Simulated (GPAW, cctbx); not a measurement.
# What do these deviations say about the bonding?

Li3Sc2, R-3m (no. 166), a = 4.9349 Å, b = 4.9349 Å, c = 15.1279 Å, α = 90.00°, β = 90.00°, γ = 120.00°.

```
atom  mult.    x    y       z
 Sc1      6  2/3  1/3  0.1199
 Li1      3    0    0       0
 Li2      6  1/3  2/3  0.0789
```

The cell comes from substitution in a known structure type and wasn't matched to any measured phase.

Absolute values of the static structure factors of the conventional cell from DFT (PBE, GPAW) against free spherical atoms, in electrons:

| hkl | d (Å) | free atoms | crystal |
| --- | --- | --- | --- |
| 003 | 5.043 | 62.55 | 62.63 |
| 101 | 4.113 | 19.73 | 19.59 |
| 1 0 -2 | 3.721 | 81.00 | 80.05 |
| 104 | 2.832 | 56.50 | 56.28 |
| 006 | 2.521 | 22.45 | 22.45 |
| 1 0 -5 | 2.469 | 97.09 | 96.65 |
| 110 | 2.467 | 105.73 | 105.23 |
| 113 | 2.216 | 49.00 | 48.97 |
| 2 0 -1 | 2.116 | 15.76 | 15.83 |
| 202 | 2.056 | 65.40 | 65.67 |

**Question.** Which way does charge move, and which reflections show it best?

Project each element's phase sum on the total phase. |F| rises if density moves to atoms that scatter in phase and falls if it moves to atoms that scatter against it; the rule is for low angles, since changes of shape take over beyond. Where all elements are in phase the terms compete, and the compactness of the donor's and the acceptor's density matters too.

| hkl | Sc in phase | Li in phase | change (e) | (%) |
| --- | --- | --- | --- | --- |
| 003 | +3.8 | -3.5 | +0.08 | +0.1 |
| 101 | +1.4 | -2.1 | -0.14 | -0.7 |
| 1 0 -2 | +5.4 | -5.7 | -0.95 | -1.2 |
| 104 | +3.6 | -0.6 | -0.22 | -0.4 |
| 006 | +1.1 | +2.9 | -0.01 | 0.0 |
| 1 0 -5 | +5.5 | +8.6 | -0.44 | -0.5 |
| 110 | +6.0 | +9.0 | -0.50 | -0.5 |
| 113 | +3.8 | -3.5 | -0.03 | -0.1 |

Low-angle reflections that set elements apart and change by more than 0.05 e: 003, 101, 1 0 -2 and 104 (113 hardly moves and tells little). The signs fit a gain of density on Li and a loss on Sc, apart from 003. The best witness is 1 0 -2, -1.2 %, where Li enters with -5.7. The real-space density agrees: Voronoi charges Sc +0.15, Li -0.10 e. The shortest bond, Li–Li, has Δρ = +0.01 e/Å³ at its midpoint.

Wall times of the underlying runs (Li3Sc2), on shared hosts:

| program | run | level | atoms | k-mesh | cutoff | hardware | wall time |
| --- | --- | --- | --- | --- | --- | --- | --- |
| GPAW | relaxation | PBE | 5 | 5×5×5 | 670 eV | 4 MPI ranks of Intel Xeon Platinum 8488C (Sapphire Rapids) | 2.4 min |
| GPAW | SCF and density | PBE | 5 | 6×6×6 | 550 eV | 4 MPI ranks of Intel Xeon Platinum 8488C (Sapphire Rapids) | 18 s |
| cctbx | structure factors | – | – | – | – | 1 thread of Intel Xeon Platinum 8488C (Sapphire Rapids) | 0.27 s |

Each time is that of one step. Some steps read the files of earlier runs, which need not all be listed here.

[Outputs are excerpts: Python notices, other lines and further rows are left out; steps that failed or that the build refused (PBEsol, TPSS) are not shown.]

[Logs are printed without paths, hosts, clocks, repeated set-up lines and the standing remarks that a program may print on its own settings, such as how far it seeks lower states.]
